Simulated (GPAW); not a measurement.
## 1T-SrClBr monolayer in an electric field

Aim: the dipole that a field along the normal induces in 1T-SrClBr monolayer.

Calculated with GPAW 26.7.0; GPAW, PAW setups; layer in a repeated cell with vacuum, relaxation of atoms and in-plane cell, in the first sound run; inputs show where later runs differ.

Most raw output is cut from this account.

**1. Set-up**

The cell holds 3 atoms: 1 Br, 1 Sr and 1 Cl. Cell: a = 4.133 Å, b = 4.133 Å, c = 17.570 Å, α = 90.0°, β = 90.0°, γ = 120.0°. Vacuum lies along c.

**2. Relaxing the atoms**

The atoms are relaxed first, since the surface dipole, and with it the work function, follows the positions of the outer layers.

Input file run.py:

```python
import json
import numpy as np
from ase import Atoms
from ase.filters import FrechetCellFilter
from ase.optimize import BFGS
from gpaw import GPAW, PW

slab = Atoms(
    ['Br', 'Sr', 'Cl'],
    positions=[
        [2.06658, 1.19314, 7.00000],
        [0.00000, 0.00000, 8.93543],
        [-0.00000, 2.38628, 10.57012]],
    cell=[[4.13316, 0.0, 0.0], [-2.06658, 3.57943, 0.0], [0.0, 0.0, 17.5701]],
    pbc=[True, True, True])

slab.calc = GPAW(mode=PW(600), xc='PBE', kpts={'size': (9, 9, 1), 'gamma': True},
                 occupations={'name': 'fermi-dirac', 'width': 0.05}, nbands='160%',
                 convergence={'density': 1e-05}, maxiter=200,
                 symmetry={'tolerance': 1e-3}, txt='slab.txt')
result = {}
# The in-plane cell is free; stress needs a cell that repeats along all three vectors
path = []
opt = BFGS(FrechetCellFilter(slab, mask=[1, 1, 0, 0, 0, 1]), maxstep=0.2)
opt.attach(lambda: path.append((slab.get_potential_energy(), slab.positions.tolist(), slab.get_forces().tolist())))
result['relaxed'] = bool(opt.run(fmax=0.02, steps=45))
result['path'] = path
result['cell'] = slab.cell.tolist()
print('in-plane lattice', slab.cell.cellpar().round(4)[[0, 1, 5]])
energy = slab.get_potential_energy()
fermi = slab.calc.get_fermi_level()
v = slab.calc.get_electrostatic_potential().mean((0, 1)) - fermi
n = slab.calc.get_pseudo_density().mean((0, 1))
L = slab.cell[2, 2]
z = np.arange(len(v)) * L / len(v)
low, high = slab.positions[:, 2].min(), slab.positions[:, 2].max()
below, above = np.interp([low - 4.8, high + 4.8], z, v)
slopes = [np.interp(x, z, np.gradient(v, z)) for x in (low - 4.8, high + 4.8)]
eps = np.array([[slab.calc.get_eigenvalues(k, s) for k in range(len(slab.calc.get_ibz_k_points()))]
                for s in range(slab.calc.get_number_of_spins())]) - fermi
top, bottom = eps[eps < 0].max(), eps[eps > 0].min()
dipole = slab.get_dipole_moment()[2]
print(f'energy {energy:.4f} eV, Fermi level {fermi:.4f} eV, dipole {dipole:.5f} e A')
print(f'potential 4.8 A off the faces, from the Fermi level: lower {below:.4f} eV, upper {above:.4f} eV')
print(f'slope of the potential there: lower {slopes[0]:.5f}, upper {slopes[1]:.5f} eV/A')
print(f'nearest levels on the mesh: {top:.4f} and {bottom:.4f} eV')
print('magnetic moment', round(slab.get_magnetic_moment(), 3))
result.update(energy=energy, fermi=fermi, dipole=dipole, below=below, above=above, slopes=slopes, edges=[top, bottom],
              z=z.tolist(), v=v.tolist(), n=n.tolist(), positions=slab.positions.tolist(),
              forces=slab.get_forces(apply_constraint=False).tolist(), moments=slab.get_magnetic_moments().tolist())
json.dump(result, open('result.json', 'w'))
```

Run with:

```sh
$ OMP_NUM_THREADS=1 OPENBLAS_NUM_THREADS=1 python run.py
```

The job ended after 9.5 min (1 thread of Intel Xeon Platinum 8259CL at 2.50GHz (Skylake/Cascade Lake), shared host; peak memory 0.43 GiB).

This step gave:

* dipole along the normal: 0.05355 e·Å
* levels nearest the Fermi level on the mesh: -2.481, 2.832 eV from the Fermi level

The electrostatic potential energy of an electron (without an applied field's), less the Fermi level, planar mean by z:

```tsv
z (Å)	electrostatic potential energy of an electron (without an applied field's), less the Fermi level, planar mean (eV)
0	5.17
1	5.20
2	5.23
3	5.26
4	5.29
5	5.30
6	4.79
7	-4.33
8	-2.17
9	-9.82
10	-6.19
11	2.37
12	4.89
13	5.02
14	5.06
15	5.09
16	5.12
17	5.15
```

Table of pseudo valence density, planar mean by z:

z (Å), pseudo valence density, planar mean (e/Å³) and a bar:
```
      3.5      0.000 
      4.0      0.000 
      4.5      0.000 
      5.0      0.001 
      5.5      0.007 
      6.0      0.031 ##
      6.5      0.128 #########
      7.0      0.234 ################
      7.5      0.244 ################
      8.0      0.239 ################
      8.5      0.316 #####################
      9.0      0.448 ##############################
      9.5      0.314 #####################
     10.0      0.312 #####################
     10.5      0.273 ##################
     11.0      0.141 #########
     11.5      0.031 ##
     12.0      0.006 
     12.5      0.001 
     13.0      0.000 
     13.5      0.000 
     14.0      0.000
```

The relaxation lowered the energy of the cell by 0.264 eV (energies extrapolated to zero smearing; the optimiser's log prints free energies). The largest force left on a free atom is 0.0094 eV/Å.

**3. Plane waves, PBE**

With the geometry fixed, the planar mean of the potential gives the vacuum level on each side.

This step: GPAW, PAW setups; slab in vacuum (GPAW 26.7.0).

The cell differs from the one that the last finished run ended in (c 17.570 → 16.985 Å).

run.py, as its differences from that of step 2:

```diff
@@ -3,4 +3,2 @@
 from ase import Atoms
-from ase.filters import FrechetCellFilter
-from ase.optimize import BFGS
 from gpaw import GPAW, PW
@@ -10,21 +8,14 @@
     positions=[
-        [2.06658, 1.19314, 7.00000],
-        [0.00000, 0.00000, 8.93543],
-        [-0.00000, 2.38628, 10.57012]],
-    cell=[[4.13316, 0.0, 0.0], [-2.06658, 3.57943, 0.0], [0.0, 0.0, 17.5701]],
-    pbc=[True, True, True])
+        [2.25845, 1.30392, 7.00000],
+        [-0.00000, 0.00000, 8.62728],
+        [0.00000, 2.60783, 9.98532]],
+    cell=[[4.51691, -0.0, 0.0], [-2.25845, 3.91176, 0.0], [0.0, 0.0, 16.9853]],
+    pbc=[True, True, False])
 
-slab.calc = GPAW(mode=PW(600), xc='PBE', kpts={'size': (9, 9, 1), 'gamma': True},
+slab.calc = GPAW(mode=PW(400), xc='PBE', kpts={'size': (9, 9, 1), 'gamma': True},
                  occupations={'name': 'fermi-dirac', 'width': 0.05}, nbands='160%',
                  convergence={'density': 1e-05}, maxiter=200,
+                 poissonsolver={'dipolelayer': 'xy'},
                  symmetry={'tolerance': 1e-3}, txt='slab.txt')
 result = {}
-# The in-plane cell is free; stress needs a cell that repeats along all three vectors
-path = []
-opt = BFGS(FrechetCellFilter(slab, mask=[1, 1, 0, 0, 0, 1]), maxstep=0.2)
-opt.attach(lambda: path.append((slab.get_potential_energy(), slab.positions.tolist(), slab.get_forces().tolist())))
-result['relaxed'] = bool(opt.run(fmax=0.02, steps=45))
-result['path'] = path
-result['cell'] = slab.cell.tolist()
-print('in-plane lattice', slab.cell.cellpar().round(4)[[0, 1, 5]])
 energy = slab.get_potential_energy()
```

Wall time 33 s (1 thread); peak memory 0.22 GiB.

This step gave:

* dipole along the normal: 0.04204 e·Å
* levels nearest the Fermi level on the mesh: -2.526, 2.774 eV from the Fermi level
* upper work function: 4.897 eV
* lower work function: 5.328 eV
* upper ionisation energy: 7.423 eV

Table of electrostatic potential energy of an electron (without an applied field's), less the Fermi level, planar mean by z:

```tsv
z (Å)	electrostatic potential energy of an electron (without an applied field's), less the Fermi level, planar mean (eV)
0.0	5.11
0.5	5.33
1.0	5.33
1.5	5.33
2.0	5.33
2.5	5.33
3.0	5.33
3.5	5.33
4.0	5.32
4.5	5.31
5.0	5.27
5.5	5.03
6.0	3.89
6.5	-0.887
7.0	-7.79
7.5	-3.47
8.0	-3.37
8.5	-9.53
9.0	-6.83
9.5	-4.18
10.0	-8.49
10.5	0.00737
11.0	3.89
11.5	4.70
12.0	4.86
12.5	4.89
13.0	4.90
13.5	4.90
14.0	4.90
14.5	4.90
15.0	4.90
15.5	4.90
16.0	4.90
16.5	4.90
```

Pseudo valence density, planar mean against z:

z (Å), pseudo valence density, planar mean (e/Å³) and a bar:
```
        3      0.000 
        4      0.000 
        5      0.003 
        6      0.077 ######
        7      0.225 ###################
        8      0.258 #####################
        9      0.364 ##############################
       10      0.267 ######################
       11      0.060 #####
       12      0.002 
       13      0.000 
       14      0.000
```

The layer is gapped, so the Fermi level lies somewhere inside the gap, set by smearing and numerics, and these work functions are no property of the material; the band edges below the vacuum level are. The potential is flat to 3.4e-5 eV/Å where it is read, so the vacuum is wide enough.

**4. In a field**

A uniform field along the normal polarises the slab; the atoms stay fixed, so this is the electronic response alone.

run.py, as its differences from that of step 3:

```diff
@@ -4,2 +4,3 @@
 from gpaw import GPAW, PW
+from gpaw.external import ConstantElectricField
 
@@ -18,2 +19,3 @@
                  poissonsolver={'dipolelayer': 'xy'},
+                 external=ConstantElectricField(-0.2, [0, 0, 1]),
                  symmetry={'tolerance': 1e-3}, txt='slab.txt')
```

It took 72 s on 1 thread; peak memory 0.31 GiB.

Numbers from this step:

```
dipole along the normal                                         : -0.03140 e·Å
levels nearest the Fermi level on the mesh                      : -2.156, 3.017 eV from the Fermi level
potential below the slab, the applied field's own ramp left out : 5.243 eV from the Fermi level
potential above the slab, the applied field's own ramp left out : 5.565 eV from the Fermi level
```

The electrostatic potential energy of an electron (without an applied field's), less the Fermi level, planar mean by z:

z (Å), electrostatic potential energy of an electron (without an applied field's), less the Fermi level, planar mean (eV) and a bar from the least value:
```
      0.0       5.40 ##############################
      0.5       5.24 #############################
      1.0       5.24 #############################
      1.5       5.24 #############################
      2.0       5.24 #############################
      2.5       5.24 #############################
      3.0       5.24 #############################
      3.5       5.24 #############################
      4.0       5.24 #############################
      4.5       5.23 #############################
      5.0       5.19 #############################
      5.5       4.97 #############################
      6.0       3.85 ###########################
      6.5      -0.87 #################
      7.0      -7.70 ###
      7.5      -3.30 ############
      8.0      -3.12 ############
      8.5      -9.22 
      9.0      -6.46 ######
      9.5      -3.73 ###########
     10.0      -7.97 ###
     10.5       0.59 ####################
     11.0       4.53 ############################
     11.5       5.36 ##############################
     12.0       5.52 ##############################
     12.5       5.56 ##############################
     13.0       5.56 ##############################
     13.5       5.56 ##############################
     14.0       5.56 ##############################
     14.5       5.56 ##############################
     15.0       5.56 ##############################
     15.5       5.56 ##############################
     16.0       5.56 ##############################
     16.5       5.56 ##############################
```

Force by atom:

```tsv
atom	x (eV/Å)	y (eV/Å)	z (eV/Å)	size
Br1	0.000	0.000	0.078	0.078
Sr2	0.000	0.000	-0.159	0.159
Cl3	0.000	0.000	0.081	0.081
```

The dipole is now -0.0314 e Å, against 0.042 in the run without a field.

**5. Field on**

run.py, as its differences from that of step 4:

```diff
@@ -19,3 +19,3 @@
                  poissonsolver={'dipolelayer': 'xy'},
-                 external=ConstantElectricField(-0.2, [0, 0, 1]),
+                 external=ConstantElectricField(-0.1, [0, 0, 1]),
                  symmetry={'tolerance': 1e-3}, txt='slab.txt')
```

Wall time 74 s (1 thread); peak memory 0.31 GiB.

This step gave:

* dipole along the normal: 0.005329 e·Å
* levels nearest the Fermi level on the mesh: -2.164, 3.081 eV from the Fermi level
* potential below the slab, the applied field's own ramp left out: 5.463 eV from the Fermi level
* potential above the slab, the applied field's own ramp left out: 5.408 eV from the Fermi level

The electrostatic potential energy of an electron (without an applied field's), less the Fermi level, planar mean by z:

```tsv
z (Å)	electrostatic potential energy of an electron (without an applied field's), less the Fermi level, planar mean (eV)
0.0	5.44
0.5	5.46
1.0	5.46
1.5	5.46
2.0	5.46
2.5	5.46
3.0	5.46
3.5	5.46
4.0	5.46
4.5	5.45
5.0	5.41
5.5	5.18
6.0	4.05
6.5	-0.700
7.0	-7.57
7.5	-3.21
8.0	-3.07
8.5	-9.20
9.0	-6.47
9.5	-3.78
10.0	-8.05
10.5	0.478
11.0	4.39
11.5	5.21
12.0	5.37
12.5	5.40
13.0	5.41
13.5	5.41
14.0	5.41
14.5	5.41
15.0	5.41
15.5	5.41
16.0	5.41
16.5	5.41
```

Force by atom:

```tsv
atom	x (eV/Å)	y (eV/Å)	z (eV/Å)	size
Br1	0.0000	0.0000	0.0489	0.0489
Sr2	0.0000	0.0000	-0.0929	0.0929
Cl3	0.0000	0.0000	0.0431	0.0431
```

The dipole is now 0.00533 e Å, against 0.042 in the run without a field.

**6. In a field**

run.py, as its differences from that of step 5:

```diff
@@ -19,3 +19,3 @@
                  poissonsolver={'dipolelayer': 'xy'},
-                 external=ConstantElectricField(-0.1, [0, 0, 1]),
+                 external=ConstantElectricField(-0.05, [0, 0, 1]),
                  symmetry={'tolerance': 1e-3}, txt='slab.txt')
```

Elapsed: 73 s, on 1 thread; peak memory 0.31 GiB.

Electrostatic potential energy of an electron (without an applied field's), less the Fermi level, planar mean against z:

z (Å), electrostatic potential energy of an electron (without an applied field's), less the Fermi level, planar mean (eV) and a bar from the least value:
```
      0.0       5.46 ##############################
      0.5       5.58 ##############################
      1.0       5.58 ##############################
      1.5       5.58 ##############################
      2.0       5.58 ##############################
      2.5       5.58 ##############################
      3.0       5.58 ##############################
      3.5       5.58 ##############################
      4.0       5.58 ##############################
      4.5       5.57 ##############################
      5.0       5.52 ##############################
      5.5       5.29 #############################
      6.0       4.15 ###########################
      6.5      -0.61 #################
      7.0      -7.50 ###
      7.5      -3.16 ############
      8.0      -3.03 ############
      8.5      -9.18 
      9.0      -6.47 ######
      9.5      -3.79 ###########
     10.0      -8.09 ##
     10.5       0.43 ####################
     11.0       4.32 ###########################
     11.5       5.14 #############################
     12.0       5.30 #############################
     12.5       5.33 #############################
     13.0       5.33 ##############################
     13.5       5.34 ##############################
     14.0       5.34 ##############################
     14.5       5.34 ##############################
     15.0       5.34 ##############################
     15.5       5.34 ##############################
     16.0       5.34 ##############################
     16.5       5.34 ##############################
```

**7. In a field**

run.py, as its differences from that of step 6:

```diff
@@ -19,3 +19,3 @@
                  poissonsolver={'dipolelayer': 'xy'},
-                 external=ConstantElectricField(-0.05, [0, 0, 1]),
+                 external=ConstantElectricField(0.05, [0, 0, 1]),
                  symmetry={'tolerance': 1e-3}, txt='slab.txt')
```

Elapsed: 87 s, on 1 thread; peak memory 0.31 GiB.

**8. Field on**

run.py, as its differences from that of step 7:

```diff
@@ -19,3 +19,3 @@
                  poissonsolver={'dipolelayer': 'xy'},
-                 external=ConstantElectricField(0.05, [0, 0, 1]),
+                 external=ConstantElectricField(0.1, [0, 0, 1]),
                  symmetry={'tolerance': 1e-3}, txt='slab.txt')
```

Elapsed: 79 s, on 1 thread; peak memory 0.31 GiB.

Electrostatic potential energy of an electron (without an applied field's), less the Fermi level, planar mean against z:

```tsv
z (Å)	electrostatic potential energy of an electron (without an applied field's), less the Fermi level, planar mean (eV)
0.0	5.54
0.5	5.94
1.0	5.94
1.5	5.94
2.0	5.94
2.5	5.94
3.0	5.94
3.5	5.94
4.0	5.94
4.5	5.93
5.0	5.88
5.5	5.64
6.0	4.48
6.5	-0.322
7.0	-7.27
7.5	-2.98
8.0	-2.92
8.5	-9.12
9.0	-6.45
9.5	-3.83
10.0	-8.18
10.5	0.288
11.0	4.15
11.5	4.95
12.0	5.10
12.5	5.13
13.0	5.14
13.5	5.14
14.0	5.14
14.5	5.14
15.0	5.14
15.5	5.14
16.0	5.14
16.5	5.14
```

The dipole is now 0.0788 e Å, against 0.042 in the run without a field.

**9. Field on**

run.py, as its differences from that of step 8:

```diff
@@ -19,3 +19,3 @@
                  poissonsolver={'dipolelayer': 'xy'},
-                 external=ConstantElectricField(0.1, [0, 0, 1]),
+                 external=ConstantElectricField(0.2, [0, 0, 1]),
                  symmetry={'tolerance': 1e-3}, txt='slab.txt')
```

Elapsed: 89 s, on 1 thread; peak memory 0.31 GiB.

Electrostatic potential energy of an electron (without an applied field's), less the Fermi level, planar mean against z:

```tsv
z (Å)	electrostatic potential energy of an electron (without an applied field's), less the Fermi level, planar mean (eV)
0.0	5.60
0.5	6.19
1.0	6.19
1.5	6.19
2.0	6.19
2.5	6.19
3.0	6.19
3.5	6.19
4.0	6.19
4.5	6.18
5.0	6.13
5.5	5.88
6.0	4.71
6.5	-0.126
7.0	-7.11
7.5	-2.86
8.0	-2.84
8.5	-9.07
9.0	-6.44
9.5	-3.85
10.0	-8.23
10.5	0.200
11.0	4.04
11.5	4.83
12.0	4.98
12.5	5.00
13.0	5.01
13.5	5.01
14.0	5.01
14.5	5.01
15.0	5.01
15.5	5.01
16.0	5.01
16.5	5.01
```

The dipole is now 0.115 e Å, against 0.042 in the run without a field.

**10. Field on**

run.py, as its differences from that of step 9:

```diff
@@ -19,3 +19,3 @@
                  poissonsolver={'dipolelayer': 'xy'},
-                 external=ConstantElectricField(0.2, [0, 0, 1]),
+                 external=ConstantElectricField(0.3, [0, 0, 1]),
                  symmetry={'tolerance': 1e-3}, txt='slab.txt')
```

The job ended after 93 s (1 thread; peak memory 0.32 GiB).

[end of part 1 of 2]

[Logs are printed without paths, hosts, clocks, repeated set-up lines and the standing remarks that a program may print on its own settings, such as how far it seeks lower states.]

[Hosts, paths, dates, database ids (printed as entryN), source tags and the programs' standing remarks are cut or masked in the printed files.]
